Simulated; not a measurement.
```json
{"subject": "Na3P (model cell, started as anti-ReO3 type): from the cell to its phonons", "lattice_ang": [[5.4617, 0.0, 0.0], [0.0, 5.4617, 0.0], [0.0, 0.0, 5.4617]], "atoms": [["P", 0.0, 0.0, 0.0], ["Na", 0.5, 0.0, 0.0], ["Na", 0.0, 0.5, 0.0], ["Na", 0.0, 0.0, 0.5]], "method": "DFT PBEsol, scalar-relativistic, plane waves, PAW; PAW set soft_1", "program": "unnamed code", "settings_of_one_run": "cutoff 420 eV, 10×10×10 k-mesh, 2×2×2 q-mesh, fixed occupations, PAW set soft 1", "cost": "2 runs, 5.2 min in all on 4 threads of Arm Neoverse V2, shared host (the runs of this entry)", "notes": "The structure was built from a prototype and need not be the compound’s stable phase. The PAW files were made for PBE and serve the other functionals too. The starting cell was built on a prototype and not taken from a measurement, so the phase need not exist. With the macroscopic field of the longitudinal modes the top of the zone-centre spectrum lies at 313 cm⁻¹, against 297 cm⁻¹ without it. With the field response the log warns that the k mesh is coarse for the force constants too, so the frequencies may not be converged. In at least one run the field response is not settled by the k meshes in reach, so its dielectric tensor, Born charges and longitudinal modes are rough. These are harmonic frequencies at zero temperature: anharmonic shifts, linewidths and thermal expansion are left out.", "results": {"space_group_within_0p01_a": "Pm-3m", "volume_per_atom": "40.7 Å³", "gap_on_the_k_mesh": "0.338 eV", "highest_optical_mode_at_the_zone_centre_no_lo_to_term": "297 cm⁻¹", "top_of_the_zone_centre_spectrum_with_the_field": "313 cm⁻¹", "lowest_optical_zone_centre_mode": "71.5 cm⁻¹", "mean_high_frequency_dielectric_constant": "5.80", "mean_static_dielectric_constant": "6.84", "largest_born_charge_third_of_the_trace": "-1.94 e", "lowest_mode_on_the_q_mesh_acoustic_modes_at_gamma_apart": "17.5 cm⁻¹", "highest_frequency_on_the_path_or_at_a_solved_wavevector": "313 cm⁻¹", "zero_point_energy_per_atom": "26.4 meV", "heat_capacity_at_300_k": "23.7 J/(mol atoms K)", "vibrational_entropy_at_300_k": "40.7 J/(mol atoms K)", "debye_temperature_second_moment": "312 K", "imaginary_modes_on_the_2x2x2_q_mesh": "none"}}
```

[Logs are printed without paths, hosts, clocks, repeated set-up lines and the standing remarks that a program may print on its own settings, such as how far it seeks lower states.]

[Hosts, paths, dates, database ids (printed as entryN), source tags and the programs' standing remarks are cut or masked in the printed files.]
